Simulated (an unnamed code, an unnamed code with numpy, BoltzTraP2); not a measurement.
# MgPbSe2 (invented, alpha-NaFeO2 type): |S| of holes against n = N_ionised, fitted and tested on a withheld row

System: MgPbSe2 (invented, alpha-NaFeO2 type), 1 Mg, 1 Pb and 2 Se in the cell, space group R-3m. Cell as run: a = 7.100, b = 7.100, c = 7.100 Å, angles 33.0, 33.0, 33.0°, 4 atoms. From the study “What limits the mobility in MgPbSe2 (invented, alpha-NaFeO2 type)”.

Method: DFT LDA, scalar-relativistic, plane waves, PAW (unnamed code). Settings shared by all rows: cutoff 420 eV. The relaxation-time mobilities include in-scattering, computed again from the inputs after a first pass without it. The continuum model cannot tell whether a carrier traps itself on a few atoms, as holes do in many halides and oxides. Two models stand side by side: the polaron model dresses the carrier and counts polar modes alone, while the relaxation-time model keeps the bare mass and adds acoustic and impurity scattering, so their mobilities need not agree. Hellwarth's formula also reads low where kT is well under the phonon energy, by about 3kT/2ħω. These are closed-form models on parabolic, isotropic bands, good for trends.

Parabolic valleys; elastic rates added, polar scattering with in-scattering (Rode's ladder).

Computed values, one withheld:

| n = N_ionised (cm⁻³) | \|S\| of holes (μV/K) |
| --- | --- |
| 1.000e15 | 913 |
| 1.000e16 | 714 |
| 1.000e17 | ? |
| 1.000e18 | 327 |
| 1.000e19 | 160 |
| 1.000e20 | 45 |

Q: Choose a law, fit it, and give the withheld |S| of holes (n = N_ionised = 1.000e17 cm⁻³).

**Law.** For a non-degenerate semiconductor the Seebeck coefficient moves by (k/e) ln 10 = 198 μV/K for each decade of carriers, a straight line in log10 n. Only rows with |S| over 200 μV/K (a picked bound, near the onset of degeneracy) and past any maximum of |S| are used. In symbols, S = c0 + c1 log10 n, with |S| of holes in μV/K.

**Fit.** Least squares on 3 rows: the means are 16.3333 for log10 n and 651.333 for the value; the sums about the means are Sxx = 4.66667 and Sxy = -910.333. So c1 = Sxy/Sxx = -195.07 and c0 = 651.333 − c1 × 16.3333 = 3837.5.

| n = N_ionised (cm⁻³) | log10 n | computed | fit | computed − fit |
| --- | --- | --- | --- | --- |
| 1.000e15 | 15 | 913 | 911.5 | 1.5 |
| 1.000e16 | 16 | 714 | 716.4 | -2.4 |
| 1.000e18 | 18 | 327 | 326.2 | 0.8 |

The slope is -195 μV/K a decade, 98 % of the non-degenerate 198.

**Prediction.** At n = N_ionised = 1.000e17 cm⁻³, log10 n = 17, so the law predicts 521.3 μV/K. The computed value is 517 μV/K, 4.3 below the prediction (0.8 % of it). The row lies between fitted rows, so this is an interpolation.

Measured cost of this study's runs, whether or not they are used above (LDA, MgPbSe2, 4 atoms), all on 2 threads of Intel Xeon Platinum 8488C (Sapphire Rapids), shared host:

| program | run | k-mesh | cutoff | dense mesh | runs | wall time |
| --- | --- | --- | --- | --- | --- | --- |
| unnamed code | SCF | 6×6×6 | 420 eV | – | 1 | 3.6 s |
| unnamed code | cell relaxation | 6×6×6 | 420 eV | – | 1 | 12 s |
| unnamed code | cell relaxation | 12×12×12 | 420 eV | – | 3 | 31 to 39 s each |
| unnamed code | SCF, dense-mesh levels and bands, from a saved state | 12×12×12 | 420 eV | 18×18×18 | 1 | 33 s |
| unnamed code | SCF and states at listed k-points, from a saved state | 12×12×12 | 420 eV | – | 3 | 9.7 to 17 s each |
| BoltzTraP2 | BoltzTraP2 interpolation and integration | – | – | 18×18×18 | 1 | 9.9 s |
| unnamed code | relaxation of atoms and states at listed k-points | 9×9×9 | 420 eV | – | 6 | 14 to 34 s each |
| unnamed code | DFPT phonons | 12×12×12 | 420 eV | – | 1 | 24 min |

[Hosts, paths, dates, database ids (printed as entryN), source tags and the programs' standing remarks are cut or masked in the printed files.]
